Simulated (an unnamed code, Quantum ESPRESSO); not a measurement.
# Gate doping of 1T-NiO2, 1 layer, part 7 of 8

Aim: where the induced charge goes and how the bands change when 1T-NiO2, 1 layer is doped by a gate.

Quantum ESPRESSO 7.5; plane-wave DFT, LDA, GBRV ultrasoft pseudopotentials; geometry by the unnamed code with PAW datasets.

So far. Step 21 (Projected density of states): The atomic orbitals miss 0.2 % of the occupied states; for empty states the projections can miss much more. Step 21 (Projected density of states): On so few k points the sharp peaks and dips of the DOS are largely sampling.

### Step 22. SCF with pw.x, with ecutwfc = 32, ecutrho = 256, smearing = mv and degauss = 0.005

How much does a setting matter? One run is repeated with a change.

Contents of g1.w0.in:

```
&control
  prefix = 'g1.w0'
  outdir = './out'
  pseudo_dir = './pseudo'
  calculation = 'scf'
  tprnfor = .true.
  tefield = .true.
  dipfield = .true.
  gate = .true.
/
&system
  ibrav = 0
  nat = 3
  ntyp = 2
  ecutwfc = 32
  ecutrho = 256
  occupations = 'smearing'
  smearing = 'mv'
  degauss = 0.005
  edir = 3
  emaxpos = 0.229769
  eopreg = 0.01
  eamp = 0.0
  zgate = 0.241769
  block = .true.
  block_1 = 0.158401
  block_2 = 0.325138
  block_height = 2.0
  tot_charge = 0.0116
  nbnd = 21
/
&electrons
  conv_thr = 1e-07
  mixing_beta = 0.4
  electron_maxstep = 120
  mixing_mode = 'local-TF'
/
ATOMIC_SPECIES
  O   15.9990  o_lda_v1.2.uspp.F.UPF
  Ni  58.6934  ni_lda_v1.4.uspp.F.UPF
CELL_PARAMETERS angstrom
  2.82040935733560 0.00000000000000 0.00000000000000
  -1.41020467866780 2.44254615252397 0.00000000000000
  0.00000000000000 0.00000000000000 23.98981920010000
ATOMIC_POSITIONS crystal
  O   0.666666666667 0.333333333333 0.460725530457
  Ni  -0.000000000000 -0.000000000000 0.499999994732
  O   0.333333333333 0.666666666667 0.539274474811
K_POINTS automatic
  18 18 1 0 0 0
```

Command:

```sh
$ OMP_NUM_THREADS=1 mpirun -n 4 pw.x -nk 4 -in g1.w0.in > g1.w0.out
```

The program printed:

```text
[banner, memory and clock lines left out]
Program PWSCF v.7.5 starts
[citation notice left out]

[...]
Message from routine setup:
[...]
bravais-lattice index     =            0
     lattice parameter (alat)  =       5.3298  a.u.
     unit-cell volume          =    1115.2661 (a.u.)^3
     number of atoms/cell      =            3
     number of atomic types    =            2
     number of electrons       =        29.99
     number of Kohn-Sham states=           21
     kinetic-energy cutoff     =      32.0000  Ry
     charge density cutoff     =     256.0000  Ry
     scf convergence threshold =      1.0E-07
     mixing beta               =       0.4000
     number of iterations used =            8  local-TF  mixing
     Exchange-correlation=  SLA  PZ   NOGX NOGC
                           (   1   1   0   0   0   0   0)

[...]
PseudoPot. # 1 for O  read from file:
     ./pseudo/o_lda_v1.2.uspp.F.UPF
     Pseudo is Ultrasoft + core correction, Zval =  6.0
     Generated by new atomic code, or converted to UPF format
     Using radial grid of  737 points,  5 beta functions with:
                l(1) =   0
                l(2) =   0
                l(3) =   1
                l(4) =   1
                l(5) =   2
     Q(r) pseudized with  8 coefficients,  rinner =    0.900   0.900   0.900
                                                       0.900   0.900

     PseudoPot. # 2 for Ni read from file:
     ./pseudo/ni_lda_v1.4.uspp.F.UPF
     Pseudo is Ultrasoft + core correction, Zval = 18.0
     Generated by new atomic code, or converted to UPF format
     Using radial grid of  865 points,  6 beta functions with:
                l(1) =   0
                l(2) =   0
                l(3) =   1
                l(4) =   1
                l(5) =   2
                l(6) =   2
     Q(r) pseudized with 10 coefficients,  rinner =    0.980   0.980   0.980
                                                       0.980   0.980

     atomic species   valence    mass     pseudopotential
     O                 6.00    15.99900     O ( 1.00)
     Ni               18.00    58.69340     Ni( 1.00)

      6 Sym. Ops. (no inversion) found

                                    s                        frac. trans.

      isym =  1     identity

 cryst.   s( 1) = (     1          0          0      )
                  (     0          1          0      )
                  (     0          0          1      )

 cart.    s( 1) = (  1.0000000  0.0000000  0.0000000 )
                  (  0.0000000  1.0000000  0.0000000 )
                  (  0.0000000  0.0000000  1.0000000 )

      isym =  2     120 deg rotation - cryst. axis [0,0,1]

 cryst.   s( 2) = (     0          1          0      )
                  (    -1         -1          0      )
                  (     0          0          1      )

 cart.    s( 2) = ( -0.5000000 -0.8660254  0.0000000 )
                  (  0.8660254 -0.5000000  0.0000000 )
                  (  0.0000000  0.0000000  1.0000000 )

      isym =  3     120 deg rotation - cryst. axis [0,0,-1]

 cryst.   s( 3) = (    -1         -1          0      )
                  (     1          0          0      )
                  (     0          0          1      )

 cart.    s( 3) = ( -0.5000000  0.8660254  0.0000000 )
                  ( -0.8660254 -0.5000000  0.0000000 )
                  (  0.0000000  0.0000000  1.0000000 )

      isym =  4     inv. 180 deg rotation - cart. axis [1,0,0]

 cryst.   s( 4) = (    -1          0          0      )
                  (     1          1          0      )
                  (     0          0          1      )

 cart.    s( 4) = ( -1.0000000  0.0000000  0.0000000 )
                  (  0.0000000  1.0000000  0.0000000 )
                  (  0.0000000  0.0000000  1.0000000 )

      isym =  5     inv. 180 deg rotation - cryst. axis [0,1,0]

 cryst.   s( 5) = (     1          1          0      )
                  (     0         -1          0      )
                  (     0          0          1      )

 cart.    s( 5) = (  0.5000000  0.8660254  0.0000000 )
                  (  0.8660254 -0.5000000  0.0000000 )
                  (  0.0000000  0.0000000  1.0000000 )

      isym =  6     inv. 180 deg rotation - cryst. axis [1,1,0]

 cryst.   s( 6) = (     0         -1          0      )
                  (    -1          0          0      )
                  (     0          0          1      )

 cart.    s( 6) = (  0.5000000 -0.8660254  0.0000000 )
                  ( -0.8660254 -0.5000000  0.0000000 )
                  (  0.0000000  0.0000000  1.0000000 )

[...]
number of k points=    37  Marzari-Vanderbilt smearing, width (Ry)=  0.0050
[...]
Dense  grid:    77301 G-vectors     FFT dimensions: (  27,  27, 240)

     Smooth grid:    27475 G-vectors     FFT dimensions: (  20,  20, 180)

     Adding charged plate to compensate the charge of the system - add_gatefield
     see PRB 89, 245406 (2014), works only for 2D systems perpendicular to z
                                i.e. 3rd lattice vector is (0,0,c)

        prefactor of the potential in [Ha a.u.]:     0.002963
               position of the gate within cell:     0.24177
         ion-gate + gate-gate contribution to the total energy:     1.539163
                         gate-gate contribution:     0.000260

        Adding potential to prevent charge spilling into region of the gate
[...]
total energy              =    -406.19586398 Ry
     estimated scf accuracy    <       0.00875946 Ry

     iteration #  6     ecut=    32.00 Ry     beta= 0.40
[...]
[...]
------------------
[...]
Minimization algorithm failed to find Fermi energy: reverting to bisection
     Possible cause: smearing is larger than the electronic band-gap.

     negative rho (up, down):  2.541E-02 0.000E+00

[...]
Dipole               -0.1378 Ry au,         -0.3502 Debye
[...]
total energy              =    -406.19581778 Ry
     estimated scf accuracy    <       0.00639074 Ry

[...]
iteration # 24     ecut=    32.00 Ry     beta= 0.40
[...]
[...]
------------------
[...]
negative rho (up, down):  7.359E-04 0.000E+00

[...]
Dipole                0.0993 Ry au,          0.2523 Debye
[...]
total energy              =    -406.19247784 Ry
     estimated scf accuracy    <       0.00000033 Ry

     iteration # 25     ecut=    32.00 Ry     beta= 0.40
[...]
[...]
------------------
[...]
negative rho (up, down):  7.610E-04 0.000E+00

[...]
Dipole                0.0997 Ry au,          0.2535 Debye
[...]
total energy              =    -406.19247791 Ry
     estimated scf accuracy    <       0.00000022 Ry

     iteration # 26     ecut=    32.00 Ry     beta= 0.40
[...]
[...]
------------------
[...]
negative rho (up, down):  7.173E-04 0.000E+00

[...]
Dipole                0.0998 Ry au,          0.2537 Debye
[...]
total energy              =    -406.19247795 Ry
     estimated scf accuracy    <       0.00000013 Ry

     iteration # 27     ecut=    32.00 Ry     beta= 0.40
[...]
[...]
------------------
[...]
negative rho (up, down):  6.830E-04 0.000E+00

[...]
Dipole                0.0996 Ry au,          0.2532 Debye
[...]
End of self-consistent calculation

          k = 0.0000 0.0000 0.0000 (  3429 PWs)   bands (ev):

  -109.1801 -70.0118 -70.0118 -69.7304 -24.7818 -22.3996 -11.0729 -11.0729
   -10.9080  -7.7045  -7.7045  -6.9600  -6.6758  -6.6758  -5.8337  -3.4151
    -3.4151   1.7873   2.4071   2.8048   3.3306

     occupation numbers
     1.0000   1.0000   1.0000   1.0000   1.0000   1.0000   1.0000   1.0000
     1.0000   1.0000   1.0000   1.0000   1.0000   1.0000   1.0647   0.0000
     0.0000   0.0000   0.0000   0.0000   0.0000

          k = 0.0000 0.0642 0.0000 (  3409 PWs)   bands (ev):

  -109.1794 -70.0113 -70.0108 -69.7288 -24.7409 -22.4012 -11.0959 -11.0454
   -10.8648  -7.8294  -7.7915  -6.8832  -6.7479  -6.6068  -5.7964  -3.5157
    -3.4338   1.8930   2.4925   2.8928   3.4083

     occupation numbers
     1.0000   1.0000   1.0000   1.0000   1.0000   1.0000   1.0000   1.0000
     1.0000   1.0000   1.0000   1.0000   1.0000   1.0000   1.0697   0.0000
     0.0000   0.0000   0.0000   0.0000   0.0000

[...]
the Fermi energy is    -5.7149 ev

!    total energy              =    -406.19247793 Ry
     estimated scf accuracy    <       0.00000005 Ry
     smearing contrib. (-TS)   =       0.00011123 Ry
     internal energy E=F+TS    =    -406.19258916 Ry

     The total energy is F=E-TS. E is the sum of the following terms:
     one-electron contribution =   -3025.43065826 Ry
     hartree contribution      =    1510.78788026 Ry
     xc contribution           =     -48.97222586 Ry
     ewald contribution        =    1155.88313941 Ry
     electric field correction =       0.00011183 Ry
     gate field correction     =       1.53916346 Ry

     convergence has been achieved in  27 iterations

     negative rho (up, down):  6.830E-04 0.000E+00

     Forces acting on atoms (cartesian axes, Ry/au):

     atom    1 type  1   force =    -0.00000000   -0.00000000    0.02906849
     atom    2 type  2   force =    -0.00000000   -0.00000000   -0.00147803
     atom    3 type  1   force =     0.00000000    0.00000000   -0.02759046
     The non-local contrib.  to forces
     atom    1 type  1   force =     0.00000000   -0.00000000    1.30073885
     atom    2 type  2   force =     0.00000000    0.00000000    0.00012153
     atom    3 type  1   force =     0.00000000    0.00000000   -1.28203094
     The ionic contribution  to forces
     atom    1 type  1   force =    -0.00000000    0.00000000  -54.63338038
     atom    2 type  2   force =     0.00000000    0.00000000   -0.00000739
     atom    3 type  1   force =     0.00000000   -0.00000000   54.63338777
     The local contribution  to forces
     atom    1 type  1   force =    -0.00000000    0.00000000   53.40286040
     atom    2 type  2   force =     0.00000000    0.00000000    0.09163399
     atom    3 type  1   force =     0.00000000   -0.00000000  -53.35840457
     The core correction contribution to forces
     atom    1 type  1   force =    -0.00000000    0.00000000   -0.00764743
     atom    2 type  2   force =     0.00000000    0.00000000    0.00006104
     atom    3 type  1   force =     0.00000000   -0.00000000    0.00752627
     The Hubbard contrib.    to forces
     atom    1 type  1   force =     0.00000000    0.00000000    0.00000000
     atom    2 type  2   force =     0.00000000    0.00000000    0.00000000
     atom    3 type  1   force =     0.00000000    0.00000000    0.00000000
     The SCF correction term to forces
     atom    1 type  1   force =     0.00000000    0.00000000   -0.00028408
     atom    2 type  2   force =    -0.00000000   -0.00000000   -0.00153824
     atom    3 type  1   force =     0.00000000    0.00000000   -0.00043529

     Gate contribution to forces:
     atom    1 type  1   force =    -0.00000000    0.00000000   -0.01998343
     atom    2 type  2   force =    -0.00000000    0.00000000   -0.05157252
     atom    3 type  1   force =    -0.00000000    0.00000000   -0.01439825

     Total force =     0.040105     Total SCF correction =     0.001624

[...]
```

Hardware: 4 MPI ranks of Arm Neoverse V2, shared host.

The changed values were drawn from a wide range, not chosen for quality; the comparison shows what they did here together.

The Fermi energy comes to -5.715 eV against -5.567 eV, on pw.x's own zeros, which move with the slab's dipole; no bands were compared.

(Continued in part 8 of 8.)

[Logs are printed without paths, hosts, clocks, repeated set-up lines and the standing remarks that a program may print on its own settings, such as how far it seeks lower states.]

[Hosts, paths, dates, database ids (printed as entryN), source tags and the programs' standing remarks are cut or masked in the printed files.]

[Maps of the electrostatic potential energy from the unnamed code leave out the sawtooth potential of an applied field or a dipole correction, so their vacuum need not be flat; planar profiles and work functions include it.]
